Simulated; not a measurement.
# Band gap of In2S3 (alpha (ferroelectric) quintuple layer) from density functionals to GW, part 2 of 2

Which level of theory is worth its cost for the gap of In2S3 (alpha (ferroelectric) quintuple layer)?

Density functionals, hybrids and G0W0, plane waves, PAW. Known limits of the many-body steps: not at the basis limit; coarse mesh for a sheet; no spin-orbit coupling.

So far. Step 4 (HSE06 on the 3×3×1 mesh): The gap stands +0.86 eV against PBE. Step 5 (PBE0 on the 3×3×1 mesh): The gap stands +1.55 eV against PBE.

In doubt: masses and optical values from hybrid runs of this build are listed as unsure (step 7), which bears on the screening that GW takes from such a start.

## 6. G0W0@PBE, 6×6×1 mesh, 572 empty bands, screening to 65 eV

G0W0 replaces the xc potential by the self-energy, built once from these orbitals. Only a window of levels is corrected, while the sums run over the empty bands that the input names.

This step: G0W0 on PBE, plane waves, PAW.

input.yaml

```yaml
crystal:
  lattice:
    - [3.9280832381, 0.0, 0.0]
    - [-1.9640416191, 3.4018198724, 0.0]
    - [0.0, 0.0, 36.0]
  atoms:
    - { symbol: S, position: [0.0, 0.0, 0.5887208904] }
    - { symbol: In, position: [0.3333333333, 0.6666666667, 0.5569093653] }
    - { symbol: S, position: [0.3333333333, 0.6666666667, 0.489955579] }
    - { symbol: In, position: [0.6666666667, 0.3333333333, 0.4447571059] }
    - { symbol: S, position: [0.0, 0.0, 0.4112791096] }
  periodic: [true, true, false]
kpoints:
  mp_grid: { grid: [6, 6, 1] }
hamiltonian:
  xc: pbe
scf:
  occupations: { method: fixed }
  convergence: { dr2_threshold: 1.0e-10 }
gw:
  n_empty_bands: 572
  ecut_chi: 65.0
  qp_bands: [v2, c2]
  qp_kpoints: band_edges
  screening: { model: contour_deformation }
```

The run is started by

```console
$ dft run input.yaml --threads 8 --pin off --max-ram 17510MiB --backend cpu --events-out ev --progress --plain --runs-dir out
```

Numbers of over 12 decimals in the logs are rounded to 6 here.

The log of the run:

```text
[...]
Crystal: 5 atoms, lattice volume = 481.055 Å³
Basis set: ecut = 420 eV, 9529 PW (Γ)
Bands: 27, of which v1, the nominal top of the filled ones, is band 22 counted from 1 (21 counted from 0)
Symmetry: 6 space group operations
[...]
k-points: 7 of 36 (time reversal used)
[...]
1    24     -3.0722   -10.4096    -3.4991   -14.6863  0.7585    -2.2752    -2.2945  root
[...]
6    21     -7.6718   -17.7181     2.2577   -14.8820  0.7162    -8.2670    -8.2501  root
     6    22     -6.4845   -17.7127     2.4178   -14.7092  0.7120    -7.0838    -7.0702  root
     6    23     -3.4069    -8.8273    -3.3706   -12.8606  0.7679    -2.7324    -2.7443  root
     6    24     -3.2731   -10.5175    -3.6821   -15.1146  0.7536    -2.3284    -2.3581  root
[key lines of the parts left out:]
SCF converged after 11 iterations
Free energy (F): -13904.574140 eV
Fermi energy:    -6.335287 eV
```

It took 2.8 min on 8 threads of Intel Xeon 6975P-C (Granite Rapids), shared host; peak memory 13 GiB.

This step gave:

```yaml
bands_summed: 594
plane_waves_in_the_screening_matrix: 605
g0w0_gap_on_the_mesh: 2.320 eV
k_of_the_valence_top: 0, 0.1667, 0
k_of_the_conduction_bottom: 0, 0, 0
starting_gap_on_the_mesh: 1.163 eV
least_direct_g0w0_gap_on_the_computed_points: 2.390 eV
```

The gap on the mesh goes from 1.16 eV to 2.32 eV, a correction of +1.16 eV. Between the two edge states, bare exchange in place of the xc potential would open the gap by 6.11 eV, and correlation takes back 4.95 eV.

## 7. G0W0@HSE06, 6×6×1 mesh, 266 empty bands, screening to 39 eV

The same correction from a different start measures what one shot leaves open. Bands and cutoff are not those of the step before, so part of the change comes from them.

This step: G0W0 on HSE06, plane waves, PAW.

input.yaml: that of step 6 with these lines changed.

```diff
@@ -15,9 +15,8 @@
 hamiltonian:
-  xc: pbe
+  xc: hse06
 scf:
   occupations: { method: fixed }
-  convergence: { dr2_threshold: 1.0e-10 }
 gw:
-  n_empty_bands: 572
-  ecut_chi: 65.0
+  n_empty_bands: 266
+  ecut_chi: 39.0
   qp_bands: [v2, c2]
```

The log of the run:

```text
[...]
Crystal: 5 atoms, lattice volume = 481.055 Å³
Basis set: ecut = 420 eV, 9529 PW (Γ)
Bands: 27, of which v1, the nominal top of the filled ones, is band 22 counted from 1 (21 counted from 0)
Symmetry: 6 space group operations
[...]
k-points: 7 of 36 (time reversal used)
[...]
SCF iter   1: F=—  HF=-13904.567995 eV  |F-HF|=—  |Δ(HF+E_count)|=         —  Δρ=8.67e-4  dr2=8.86e-3  ethr=1.77e-3  ⟨swp⟩=10.7  Hψ=996  notcnv=0
[...]
1    23     -4.1042   -10.0210    -2.8276   -13.7521  0.8061    -3.1889    -3.2008  root
     1    24     -2.6802    -9.8202    -3.0759   -13.8141  0.8034    -1.7479    -1.7623  root
[...]
6    21     -8.3613   -17.7458     2.1848   -15.5066  0.7662    -8.4158    -8.4157  root
     6    22     -7.1614   -17.7555     2.3452   -15.3685  0.7636    -7.2032    -7.2032  root
     6    23     -3.1544    -8.1194    -2.9865   -11.8821  0.8101    -2.3692    -2.3782  root
     6    24     -2.9032   -10.0831    -3.1692   -14.3001  0.7987    -1.8353    -1.8555  root
[key lines of the parts left out:]
Free energy (F): -13914.220342 eV
Fermi energy:    -6.965904 eV
```

Elapsed: 4.8 min, on 8 threads; peak memory 7.6 GiB.

This step gave:

| Item | Value |
| --- | --- |
| bands summed | 288 |
| plane waves in the screening matrix | 217 |
| G0W0 gap on the mesh | 2.734 eV |
| k of the valence top | 0, 0.1667, 0 |
| k of the conduction bottom | 0, 0, 0 |
| starting gap on the mesh | 1.970 eV |
| least direct G0W0 gap on the computed points | 2.779 eV |

Against the run with 6×6×1 mesh, 572 empty bands, screening to 65 eV on PBE, the gap moves by +0.41 eV, while the start moved by +0.81 eV.

## 8. The ladder

Times are wall times on 8 threads of Intel Xeon 6975P-C (Granite Rapids), shared host, good to a factor of about two. G0W0 rows are gaps on the mesh, lowered by the amount that the mesh misses the start's edges, a rough step that assumes the same correction there, and left as they are where G0W0 moved an edge. Each GW time includes its own self-consistent start, and the row with a band path holds that path's cost.

| level | mesh | empty bands, cutoff | gap (eV) | least direct gap (eV) | time |
| --- | --- | --- | --- | --- | --- |
| PBE | 6×6×1 | - | 1.16 | 1.24 | 2.8 s |
| PBE+SOC | 6×6×1 | - | 1.16 | 1.21 | 22 s |
| HSE06 | 3×3×1 | - | 2.02 | 2.08 | 31 s |
| PBE0 | 3×3×1 | - | 2.71 | 2.78 | 42 s |
| G0W0@PBE | 6×6×1 | 572, 65 eV | 2.32 | - | 2.8 min |
| G0W0@HSE06 | 6×6×1 | 266, 39 eV | 2.73 | - | 4.8 min |

## 9. Summary of results

| Property | Result |
| --- | --- |
| PBE | 1.16 eV |
| PBE+SOC | 1.16 eV |
| HSE06 | 2.02 eV |
| PBE0 | 2.71 eV |
| G0W0@PBE | 2.32 eV (594 bands) |
| G0W0@HSE06 | 2.73 eV (288 bands) |
| how G0W0 is read | gap on the mesh, lowered by the amount that the mesh misses the start's edges, a rough step that assumes the same correction there |
| known limits | not at the basis limit; coarse mesh for a sheet; no spin-orbit coupling |

No functional comes within 0.25 eV of G0W0@PBE. Of the functionals, HSE06 lies nearest G0W0@PBE (−0.30 eV), at 0.19 times its time. The G0W0 values span 0.41 eV over their starting points, which themselves span 0.81 eV; the highest and lowest are at different counts of bands, so the spread is not like for like. PBE0 lies 0.69 eV above HSE06, from the long-range exchange that HSE06 screens away. Spin-orbit coupling changes the PBE gap by −0.001 eV; only rows marked SOC hold it. The G0W0 rows differ in bands and cutoff, so their differences hold a basis part of either sign. Bands and cutoff are finite, so the gap is not at the basis limit. The miss can reach some tenths of an eV and take either sign; the mesh is an error of its own. Mesh or cutoff lie under what a gap needs, so these runs test behaviour and cost; their gaps are not to be quoted. The mesh in the plane is coarse for a sheet; gap and any exciton binding can still move on denser ones.

[Paths, hosts, dates, memory and timing lines, banners, echoed tables and standing remarks are left out of the program output.]

[Logs are printed without paths, hosts, clocks, repeated set-up lines and the standing remarks that a program may print on its own settings, such as how far it seeks lower states.]

[Runs of the session that timed out or met a known fault of the program may be left out.]

[Cells called generated may have been cut or substituted from an entry of the Crystallography Open Database or the Materials Project.]

[Hosts, paths, dates, database ids (printed as entryN), source tags and the programs' standing remarks are cut or masked in the printed files.]
